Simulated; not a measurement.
# Simulated STM of Au(110)-(1x2)-Ce surface alloy

Wanted: filled- and empty-state images of Au(110)-(1x2)-Ce surface alloy.

Method: plane-wave DFT, PBE, built-in PAW, in the first sound run; inputs show where later runs differ.

## (1) Starting point

The cell holds 10 atoms: 9 Au and 1 Ce. Its edges and angles: a = 8.160 Å, b = 2.885 Å, c = 24.158 Å, α = 90.0°, β = 90.0°, γ = 90.0°. Vacuum lies along c.

As a file:

```cif
data_structure
_symmetry_space_group_name_H-M 'P 1'
_symmetry_Int_Tables_number 1
_cell_length_a 8.1600
_cell_length_b 2.8850
_cell_length_c 24.1580
_cell_angle_alpha 90.000
_cell_angle_beta 90.000
_cell_angle_gamma 90.000
_cell_volume 568.72
loop_
_atom_site_label
_atom_site_type_symbol
_atom_site_fract_x
_atom_site_fract_y
_atom_site_fract_z
_atom_site_occupancy
Au1 Au 0.00000 0.00000 0.35185 1
Au2 Au 0.50000 0.00000 0.35185 1
Au3 Au 0.25000 0.50000 0.41156 1
Au4 Au 0.75000 0.50000 0.41156 1
Au5 Au 0.00000 0.00000 0.47127 1
Au6 Au 0.50000 0.00000 0.47127 1
Au7 Au 0.25000 0.50000 0.53098 1
Au8 Au 0.75000 0.50000 0.53098 1
Au9 Au 0.00000 0.00000 0.59069 1
Ce10 Ce 0.50000 0.00000 0.64815 1
```

## (2) Relaxation

The structure is relaxed first, because levels and dipoles at a surface follow the positions of the outer atoms.

input.yaml reads:

```yaml
crystal:
  lattice:
    - [8.16, 0.0, 0.0]
    - [0.0, 2.8849956672, 0.0]
    - [0.0, 0.0, 24.1579913345]
  atoms:
    - { symbol: Au, position: [0.0, 0.0, 0.3518504449] }
    - { symbol: Au, position: [0.5, 0.0, 0.3518504449] }
    - { symbol: Au, position: [0.25, 0.5, 0.4115614455] }
    - { symbol: Au, position: [0.75, 0.5, 0.4115614455] }
    - { symbol: Au, position: [0.0, 0.0, 0.471272446] }
    - { symbol: Au, position: [0.5, 0.0, 0.471272446] }
    - { symbol: Au, position: [0.25, 0.5, 0.5309834466] }
    - { symbol: Au, position: [0.75, 0.5, 0.5309834466] }
    - { symbol: Au, position: [0.0, 0.0, 0.5906944471] }
    - { symbol: Ce, position: [0.5, 0.0, 0.6481495551] }
kpoints:
  mp_grid: { grid: [4, 10, 1] }
hamiltonian:
  xc: pbe
scf:
  occupations: { method: fermi_dirac, width: 0.1 }
  convergence: { dr2_threshold: 1.0e-08 }
efield:
  axis: 3
  dipole_correction: true
  ramp_position: 0.97
  ramp_width: 0.06
relax:
  f_tol: 0.015
  max_steps: 90
  constraints: [{ sites: [0, 1, 2, 3] }]
output:
  write_potential: true
  write_density: true
  volumetric_format: npy
```

Started as:

```
$ dft run input.yaml --threads 4 --pin off --max-ram 6144MiB --backend cpu --events-out ev --progress --plain --runs-dir out
```

Numbers of over 12 decimals in the logs are rounded to 6 here.

The log of the run:

```text
Engine: dft, aarch64-unknown-linux-gnu
Pseudopotentials: kind: paw
Pseudopotential: Au, paw, valence charge 19, recommended cutoff 420 eV (normal), Au.paw
Pseudopotential: Ce, paw, valence charge 12, recommended cutoff 420 eV (normal), Ce.paw
Functional definition: PBE
  parameter kappa = 0.804
  parameter beta = 0.066725
  exchange = pbe_x(kappa = kappa, mu = beta*pi^2/3)
  correlation = pbe_c(beta = beta)
Crystal: 10 atoms, lattice volume = 568.717 Å³
Basis set: ecut = 420 eV, 11123 PW (Γ), exchange–correlation on 120×40×324 points (8 copies of the dense FFT grid, shifted against one another)
Bands: 110, of which v1, the nominal top of the filled ones, is band 92 counted from 1 (91 counted from 0)
Symmetry: 4 space group operations
Space group: Pmm2 (ITA 25), of the structure as read, at distance tolerance 8.3e-5 Å
k-points: 18 of 40
Non-local potential: Au, projectors of the file, l = 0: 3, l = 1: 2, l = 2: 2, l = 3: 1
Non-local potential: Ce, projectors of the file, l = 0: 3, l = 1: 2, l = 2: 2, l = 3: 3
PAW form: soft (Blöchl's): semilocal exchange-correlation on the pseudo side does not see the compensation charge
PAW one-centre angular grid: Au, 590 points (default); XC on 64 Gauss nodes
PAW one-centre angular grid: Ce, 590 points (default); XC on 64 Gauss nodes
Initial density: superposition of atomic densities (neutral atoms: chi_scale 0, normalization atom), corrected by the library's trained network
Initial wavefunctions: pseudopotential atomic-orbital guess
Functional: x = pbe(κ = 0.804, μ = 0.219515), c = pbe(β = 0.066725)
SCF iter   1: F=—  HF=-124916.427474 eV  |F-HF|=—  |Δ(HF+E_count)|=         —  Δρ=2.01e-2  dr2=1.38e1  ethr=1.77e-3  p=0.171 e·Å  D=5.43e-2 V/Å  ΔV_dip=-1.31 eV  dr2_dipole=5.24e0  V_vac-E_F(+/−)=2.92/4.23 eV  ⟨swp⟩=7.9  Hψ=8072  notcnv=0
efield: sawtooth ramp at fractional position 0.9700 (set: `efield.ramp_position`, or a place that a band, a saddle search or an elastic batch's reference lends), width 0.0600; the density the first Hamiltonian is built on has a dipole p = 0.171 e·Å; the dipole correction subtracts the counter field D = 5.43e-2 V/Å, which shifts the + side's vacuum level by -1.31 eV against the − side's; the planar-averaged density in the ramp window peaks in size at 9.6e-6 e/Å³
preconditioner: auto → LDOS  [metal: Δε(μ)=0.052 eV  Ē_g=6.460 eV  σ=0.100 eV  W_gap=0.13  n_scr=86 (ndim 8)  ℏωp=16.3 eV  f_vac=0.598  D(μ)=8.57/eV (n_scr^D=44)  β→1.0]
SCF iter   2: F=—  HF=-124916.368216 eV  |F-HF|=—  |Δ(HF+E_count)|=   5.93e-2  Δρ=2.87e-2  dr2=4.63e0  ethr=1.77e-3  p=0.286 e·Å  D=9.10e-2 V/Å  ΔV_dip=-2.20 eV  dr2_dipole=1.83e-1  V_vac-E_F(+/−)=2.82/5.02 eV  ⟨swp⟩=2.1  Hψ=2524  notcnv=0  defer=18
SCF iter   3: F=—  HF=-124916.240686 eV  |F-HF|=—  |Δ(HF+E_count)|=   1.28e-1  Δρ=1.21e-2  dr2=1.05e0  ethr=1.77e-3  p=0.287 e·Å  D=9.13e-2 V/Å  ΔV_dip=-2.20 eV  dr2_dipole=7.45e-2  V_vac-E_F(+/−)=2.78/4.98 eV  ⟨swp⟩=2.0  Hψ=2042  notcnv=0  defer=18
SCF iter   4: F=—  HF=-124916.226471 eV  |F-HF|=—  |Δ(HF+E_count)|=   1.42e-2  Δρ=4.62e-3  dr2=9.93e-2  ethr=5.75e-4  p=0.281 e·Å  D=8.94e-2 V/Å  ΔV_dip=-2.16 eV  dr2_dipole=1.25e-6  V_vac-E_F(+/−)=2.74/4.90 eV  ⟨swp⟩=2.0  Hψ=2183  notcnv=0  defer=19
SCF iter   5: F=—  HF=-124916.216413 eV  |F-HF|=—  |Δ(HF+E_count)|=   1.01e-2  Δρ=1.72e-3  dr2=2.09e-2  ethr=5.43e-5  p=0.285 e·Å  D=9.08e-2 V/Å  ΔV_dip=-2.19 eV  dr2_dipole=1.88e-4  V_vac-E_F(+/−)=2.72/4.92 eV  ⟨swp⟩=1.3  Hψ=2030  notcnv=0  defer=17
SCF iter   6: F=—  HF=-124916.215924 eV  |F-HF|=—  |Δ(HF+E_count)|=   4.89e-4  Δρ=1.08e-3  dr2=9.48e-3  ethr=1.14e-5  p=0.290 e·Å  D=9.24e-2 V/Å  ΔV_dip=-2.23 eV  dr2_dipole=6.93e-5  V_vac-E_F(+/−)=2.70/4.93 eV  ⟨swp⟩=1.0  Hψ=1961  notcnv=0  defer=17
SCF iter   7: F=—  HF=-124916.215969 eV  |F-HF|=—  |Δ(HF+E_count)|=   4.56e-5  Δρ=5.18e-4  dr2=1.72e-3  ethr=5.18e-6  p=0.297 e·Å  D=9.45e-2 V/Å  ΔV_dip=-2.28 eV  dr2_dipole=1.57e-5  V_vac-E_F(+/−)=2.67/4.95 eV  ⟨swp⟩=1.9  Hψ=2046  notcnv=0  defer=17
SCF iter   8: F=—  HF=-124916.216168 eV  |F-HF|=—  |Δ(HF+E_count)|=   1.99e-4  Δρ=1.94e-4  dr2=1.91e-4  ethr=9.38e-7  p=0.301 e·Å  D=9.57e-2 V/Å  ΔV_dip=-2.31 eV  dr2_dipole=2.09e-6  V_vac-E_F(+/−)=2.65/4.96 eV  ⟨swp⟩=2.0  Hψ=2885  notcnv=0  defer=17
SCF iter   9: F=—  HF=-124916.216320 eV  |F-HF|=—  |Δ(HF+E_count)|=   1.51e-4  Δρ=1.29e-4  dr2=6.20e-5  ethr=1.04e-7  p=0.301 e·Å  D=9.59e-2 V/Å  ΔV_dip=-2.32 eV  dr2_dipole=1.23e-6  V_vac-E_F(+/−)=2.64/4.95 eV  ⟨swp⟩=2.0  Hψ=2996  notcnv=0  defer=17
SCF iter  10: F=—  HF=-124916.216329 eV  |F-HF|=—  |Δ(HF+E_count)|=   8.87e-6  Δρ=7.82e-5  dr2=2.86e-5  ethr=3.39e-8  p=0.302 e·Å  D=9.60e-2 V/Å  ΔV_dip=-2.32 eV  dr2_dipole=1.54e-7  V_vac-E_F(+/−)=2.63/4.95 eV  ⟨swp⟩=2.0  Hψ=3018  notcnv=0  defer=17
SCF iter  11: F=—  HF=-124916.216351 eV  |F-HF|=—  |Δ(HF+E_count)|=   2.24e-5  Δρ=5.26e-5  dr2=1.30e-5  ethr=1.56e-8  p=0.302 e·Å  D=9.62e-2 V/Å  ΔV_dip=-2.32 eV  dr2_dipole=5.66e-7  V_vac-E_F(+/−)=2.63/4.95 eV  ⟨swp⟩=2.0  Hψ=3016  notcnv=0  defer=17
SCF iter  12: F=—  HF=-124916.216439 eV  |F-HF|=—  |Δ(HF+E_count)|=   8.84e-5  Δρ=2.85e-5  dr2=3.19e-6  ethr=7.11e-9  p=0.302 e·Å  D=9.61e-2 V/Å  ΔV_dip=-2.32 eV  dr2_dipole=3.08e-8  V_vac-E_F(+/−)=2.63/4.95 eV  ⟨swp⟩=2.0  Hψ=2940  notcnv=0  defer=15
SCF iter  13: F=—  HF=-124916.216444 eV  |F-HF|=—  |Δ(HF+E_count)|=   4.49e-6  Δρ=1.72e-5  dr2=1.25e-6  ethr=1.74e-9  p=0.302 e·Å  D=9.61e-2 V/Å  ΔV_dip=-2.32 eV  dr2_dipole=2.07e-10  V_vac-E_F(+/−)=2.63/4.95 eV  ⟨swp⟩=2.0  Hψ=3008  notcnv=0  defer=15
SCF iter  14: F=—  HF=-124916.216446 eV  |F-HF|=—  |Δ(HF+E_count)|=   2.21e-6  Δρ=9.05e-6  dr2=4.76e-7  ethr=6.84e-10  p=0.302 e·Å  D=9.61e-2 V/Å  ΔV_dip=-2.32 eV  dr2_dipole=3.30e-8  V_vac-E_F(+/−)=2.63/4.95 eV  ⟨swp⟩=2.0  Hψ=3033  notcnv=0  defer=15
SCF iter  15: F=—  HF=-124916.216446 eV  |F-HF|=—  |Δ(HF+E_count)|=   6.91e-8  Δρ=5.49e-6  dr2=1.39e-7  ethr=2.60e-10  p=0.302 e·Å  D=9.60e-2 V/Å  ΔV_dip=-2.32 eV  dr2_dipole=8.54e-9  V_vac-E_F(+/−)=2.63/4.95 eV  ⟨swp⟩=2.0  Hψ=2999  notcnv=0  defer=15
SCF iter  16: F=—  HF=-124916.216446 eV  |F-HF|=—  |Δ(HF+E_count)|=   1.50e-8  Δρ=3.14e-6  dr2=4.10e-8  ethr=7.57e-11  p=0.302 e·Å  D=9.60e-2 V/Å  ΔV_dip=-2.32 eV  dr2_dipole=1.42e-9  V_vac-E_F(+/−)=2.63/4.95 eV  ⟨swp⟩=2.0  Hψ=2981  notcnv=0  defer=15
SCF iter  17: F=-124916.216446 eV  HF=-124916.216446 eV  |F-HF|=3.99e-8  |Δ(HF+E_count)|=   2.63e-8  Δρ=1.41e-6  dr2=6.65e-9  ethr=5.46e-12  p=0.302 e·Å  D=9.60e-2 V/Å  ΔV_dip=-2.32 eV  dr2_dipole=7.37e-11  V_vac-E_F(+/−)=2.63/4.95 eV  ⟨swp⟩=7.0  Hψ=13963  notcnv=0
[...]
SCF iter   1: F=—  HF=-124917.544536 eV  |F-HF|=—  |Δ(HF+E_count)|=         —  Δρ=7.05e-4  dr2=5.04e-3  ethr=5.30e-5  p=0.268 e·Å  D=8.52e-2 V/Å  ΔV_dip=-2.06 eV  dr2_dipole=3.62e-5  V_vac-E_F(+/−)=2.88/4.94 eV  ⟨swp⟩=2.8  Hψ=3684  notcnv=0  defer=25
efield: sawtooth ramp at fractional position 0.9700 (set: `efield.ramp_position`, or a place that a band, a saddle search or an elastic batch's reference lends), width 0.0600; the density the first Hamiltonian is built on has a dipole p = 0.268 e·Å; the dipole correction subtracts the counter field D = 8.52e-2 V/Å, which shifts the + side's vacuum level by -2.06 eV against the − side's; the planar-averaged density in the ramp window peaks in size at 5.2e-6 e/Å³
preconditioner: auto → LDOS  [metal: Δε(μ)=0.015 eV  Ē_g=6.359 eV  σ=0.100 eV  W_gap=0.04  n_scr=86 (ndim 8)  ℏωp=16.3 eV  f_vac=0.615  D(μ)=11.29/eV (n_scr^D=58)  β→1.0]
SCF iter   2: F=—  HF=-124917.544354 eV  |F-HF|=—  |Δ(HF+E_count)|=   1.82e-4  Δρ=8.20e-4  dr2=5.82e-3  ethr=2.75e-6  p=0.268 e·Å  D=8.52e-2 V/Å  ΔV_dip=-2.06 eV  dr2_dipole=9.05e-7  V_vac-E_F(+/−)=2.88/4.94 eV  ⟨swp⟩=2.0  Hψ=3856  notcnv=0  defer=25
SCF iter   3: F=—  HF=-124917.543979 eV  |F-HF|=—  |Δ(HF+E_count)|=   3.74e-4  Δρ=5.07e-4  dr2=1.71e-3  ethr=2.75e-6  p=0.269 e·Å  D=8.55e-2 V/Å  ΔV_dip=-2.07 eV  dr2_dipole=1.34e-4  V_vac-E_F(+/−)=2.88/4.94 eV  ⟨swp⟩=2.0  Hψ=3206  notcnv=0  defer=25
SCF iter   4: F=—  HF=-124917.543694 eV  |F-HF|=—  |Δ(HF+E_count)|=   2.85e-4  Δρ=1.55e-4  dr2=2.14e-4  ethr=9.32e-7  p=0.269 e·Å  D=8.54e-2 V/Å  ΔV_dip=-2.06 eV  dr2_dipole=6.90e-6  V_vac-E_F(+/−)=2.88/4.94 eV  ⟨swp⟩=2.0  Hψ=2659  notcnv=0  defer=25
SCF iter   5: F=—  HF=-124917.543668 eV  |F-HF|=—  |Δ(HF+E_count)|=   2.56e-5  Δρ=9.06e-5  dr2=4.79e-5  ethr=1.17e-7  p=0.269 e·Å  D=8.55e-2 V/Å  ΔV_dip=-2.06 eV  dr2_dipole=3.00e-6  V_vac-E_F(+/−)=2.88/4.94 eV  ⟨swp⟩=2.1  Hψ=3008  notcnv=0  defer=25
SCF iter   6: F=—  HF=-124917.543630 eV  |F-HF|=—  |Δ(HF+E_count)|=   3.83e-5  Δρ=4.96e-5  dr2=1.43e-5  ethr=2.62e-8  p=0.269 e·Å  D=8.55e-2 V/Å  ΔV_dip=-2.07 eV  dr2_dipole=1.24e-6  V_vac-E_F(+/−)=2.87/4.94 eV  ⟨swp⟩=2.0  Hψ=2999  notcnv=0  defer=25
SCF iter   7: F=—  HF=-124917.543704 eV  |F-HF|=—  |Δ(HF+E_count)|=   7.42e-5  Δρ=3.05e-5  dr2=3.45e-6  ethr=7.82e-9  p=0.269 e·Å  D=8.56e-2 V/Å  ΔV_dip=-2.07 eV  dr2_dipole=1.84e-10  V_vac-E_F(+/−)=2.87/4.94 eV  ⟨swp⟩=2.0  Hψ=3198  notcnv=0  defer=25
SCF iter   8: F=—  HF=-124917.543706 eV  |F-HF|=—  |Δ(HF+E_count)|=   1.72e-6  Δρ=1.86e-5  dr2=1.32e-6  ethr=1.89e-9  p=0.269 e·Å  D=8.56e-2 V/Å  ΔV_dip=-2.07 eV  dr2_dipole=3.60e-9  V_vac-E_F(+/−)=2.87/4.94 eV  ⟨swp⟩=2.1  Hψ=3435  notcnv=0  defer=25
SCF iter   9: F=—  HF=-124917.543707 eV  |F-HF|=—  |Δ(HF+E_count)|=   8.43e-7  Δρ=8.72e-6  dr2=3.01e-7  ethr=7.23e-10  p=0.269 e·Å  D=8.56e-2 V/Å  ΔV_dip=-2.07 eV  dr2_dipole=5.23e-10  V_vac-E_F(+/−)=2.87/4.94 eV  ⟨swp⟩=2.0  Hψ=3116  notcnv=0  defer=25
SCF iter  10: F=—  HF=-124917.543707 eV  |F-HF|=—  |Δ(HF+E_count)|=   2.66e-7  Δρ=4.56e-6  dr2=4.44e-8  ethr=1.64e-10  p=0.269 e·Å  D=8.56e-2 V/Å  ΔV_dip=-2.07 eV  dr2_dipole=6.33e-10  V_vac-E_F(+/−)=2.87/4.94 eV  ⟨swp⟩=2.1  Hψ=3094  notcnv=0  defer=25
SCF iter  11: F=—  HF=-124917.543707 eV  |F-HF|=—  |Δ(HF+E_count)|=   2.80e-7  Δρ=2.75e-6  dr2=1.71e-8  ethr=2.43e-11  p=0.269 e·Å  D=8.56e-2 V/Å  ΔV_dip=-2.07 eV  dr2_dipole=2.42e-10  V_vac-E_F(+/−)=2.87/4.94 eV  ⟨swp⟩=2.5  Hψ=3153  notcnv=0  defer=25
SCF iter  12: F=-124917.543708 eV  HF=-124917.543708 eV  |F-HF|=1.12e-7  |Δ(HF+E_count)|=   2.41e-7  Δρ=1.45e-6  dr2=7.53e-9  ethr=5.46e-12  p=0.269 e·Å  D=8.56e-2 V/Å  ΔV_dip=-2.07 eV  dr2_dipole=2.90e-11  V_vac-E_F(+/−)=2.87/4.94 eV  ⟨swp⟩=9.2  Hψ=14414  notcnv=0
SCF 7 converged in 12 iterations: F = -124917.543708 eV  dr2 = 7.53e-9
relax step   7: F+E_penalty+E_count = -124917.54370763 eV  Δ(F+E_penalty+E_count) = -2.122e-3 eV  max|allowed force component| = 7.452e-3 eV/Å  Δτ_max = 0.0251 Å  (12 SCF iters, accepted)
NSCF: frozen V_eff on 18 k-points
the band table was solved once a step of the walk had ended and its energy, with any forces and stress, was formed, with the checks that follow a solve (9338 applications of the Hamiltonian). They found nothing against the state; the energy, forces and stress were not computed again (output.eigenvalues in the input reference)
WARN: The input density's exchange-correlation potential varies sharply where the density is thin. Do not read a vacuum level from v_tot or v_xc, or from such a field of the output density. On a cell that repeats whose density bears no net charge and no dipole along the vacuum's axis use v_es (v_loc + v_h of the components); under efield.dipole_correction with no amplitude use v_es + v_field, which holds any external [...]
SCF converged after 12 iterations
Free energy (F): -124917.543708 eV
Harris-Foulkes:  -124917.543708 eV  (|F-HF|=1.12e-7)
Internal energy: -124917.154637 eV  (E = F + TS)
E sigma→0 (E₀):  -124917.349172 eV
Entropy (-TS):   -0.389071 eV (-38.907 meV/atom)
Fermi energy:    3.651157 eV
Dipole field:    D = 0.085572 V/Å  (p = 0.268946 e·Å, saw-weighted, corrected)
Work function:   Φ+ = 2.8727 eV   Φ− = 4.9400 eV
Levels:          The Fermi level and band energies are counted from a zero that moves with the ramp; work functions are not
--- Per-component energies (eV) ---
  E_band       = -4840.239758
  E_kinetic    = 5809.739692
  E_local      = -264272.714580  (includes V_loc(G=0)·N_el)
  E_nonlocal   = 629.475229
  E_hartree    = 129460.780756
  E_xc         = -2269.487804
  E_vxc        = -2716.579048  (∫ρ·V_xc dr)
  E_paw        = -92841.022011  (= ΣΔE_a)
  E_vpaw       = -3222.124633  (= ΣTr[D̂ρ^β])
  E_aug_tail   = 0.012971  (compensation charges beyond the density's cutoff)
  E_efield     = 0.011507  (sawtooth field / dipole correction)
  E_vefield    = 10.388806  (∫n·V_field dr)
  E_ewald      = 98566.049602
  E_smearing   = -0.389071  (= −TS)
  E_closure    = -0.000000  (closes the sum)
  Σ components = -124917.543708   (vs F -124917.543708, Δ=0.00e0)
--- Forces (eV/Å), atoms counted from 1 ---
  atom   1  Au     0.00000000     0.00000000     0.06710377
  atom   2  Au     0.00000000     0.00000000     0.32826152
  atom   3  Au     0.16870193    -0.00000000    -0.19734461
  atom   4  Au    -0.16870193     0.00000000    -0.19734461
  atom   5  Au    -0.00000000    -0.00000000    -0.00278325
  atom   6  Au    -0.00000000     0.00000000    -0.00305685
  atom   7  Au     0.00745203     0.00000000    -0.00244582
  atom   8  Au    -0.00745203    -0.00000000    -0.00244582
  atom   9  Au     0.00000000     0.00000000     0.00658316
  atom  10  Ce     0.00000000    -0.00000000     0.00346793
  max |Σ_I F_I| component: 4.59e-6 eV/Å
--- Band table (eV; the first three rows and the last of 18) ---
  k-point 0: bands = [... 88 lower, 1.9011, 1.9761, 2.2833, 2.3587, 3.2168, 3.6250, 3.6467, 3.8616, ... 14 higher]
  k-point 1: bands = [... 88 lower, 1.8307, 1.9794, 2.7591, 2.7662, 3.6264, 3.8096, 3.8585, 3.8852, ... 14 higher]
  k-point 2: bands = [... 88 lower, 2.0922, 2.3460, 3.2425, 3.4085, 3.8020, 3.9026, 3.9530, 3.9986, ... 14 higher]
  k-point 17: bands = [... 88 lower, 3.8263, 3.8790, 3.8860, 3.9362, 3.9880, 4.0486, 4.0570, 4.5818, ... 14 higher]
--- Relaxed structure (7 steps of the walk, 7 accepted, 0 SCFs on fresh bases) ---
  F+E_penalty+E_count = -124917.54370763 eV   max|allowed force component| = 7.452e-3 eV/Å
  atoms:
    - { symbol: Au, position: [0.0, 0.0, 0.351850] }
    - { symbol: Au, position: [0.5, 0.0, 0.351850] }
    - { symbol: Au, position: [0.25, 0.500000, 0.411561] }
    - { symbol: Au, position: [0.750000, 0.500000, 0.411561] }
    - { symbol: Au, position: [0, 0, 0.473822] }
    - { symbol: Au, position: [0.5, 0, 0.479410] }
    - { symbol: Au, position: [0.246346, 0.500000, 0.541817] }
    - { symbol: Au, position: [0.753654, 0.500000, 0.541817] }
    - { symbol: Au, position: [0, 0, 0.601441] }
    - { symbol: Ce, position: [0.5, 0, 0.612352] }
```

Wall time 4.1 min (4 threads of Arm Neoverse V2, shared host); peak memory 1.9 GiB; 16 min of CPU time.

This run has no spin polarisation, although Ce can carry a moment.

Step by step:

```
step  energy less that of the first step (eV)  largest force component (eV/Å)
   1                                   0.0000                          1.3516
   2                                  -0.5763                          1.3911
   3                                  -0.9607                          1.1768
   4                                  -1.2098                          0.6386
   5                                  -1.3026                          0.1574
   6                                  -1.3251                          0.0884
   7                                  -1.3273                          0.0075
```

The run keeps the 4 symmetry operations that it works with, so distortions that break them were not tested.

The atoms that moved most (Å):

```
atom      dx     dy      dz  length
Ce10   0.000  0.000  -0.865   0.865
 Au8   0.030  0.000   0.262   0.263
 Au7  -0.030  0.000   0.262   0.263
 Au9   0.000  0.000   0.260   0.260
 Au6   0.000  0.000   0.197   0.197
 Au5   0.000  0.000   0.062   0.062
```

This step gave:

```
energy at zero smearing        : -124917.3492 eV
work function, upper face      : 2.873 eV
work function, lower face      : 4.940 eV
dipole along the normal        : 0.2689 e·Å
step between the vacuum levels : -2.067 eV
```

The relaxation took 7 steps and lowered the energy by 1.3 eV; the largest force on the free atoms ends at 0.0075 eV/Å.

The work function of the upper face is 2.87 eV.

(Continued in part 2 of 3.)

[Logs are printed without paths, hosts, clocks, repeated set-up lines and the standing remarks that a program may print on its own settings, such as how far it seeks lower states.]

[Hosts, paths, dates, database ids (printed as entryN), source tags and the programs' standing remarks are cut or masked in the printed files.]
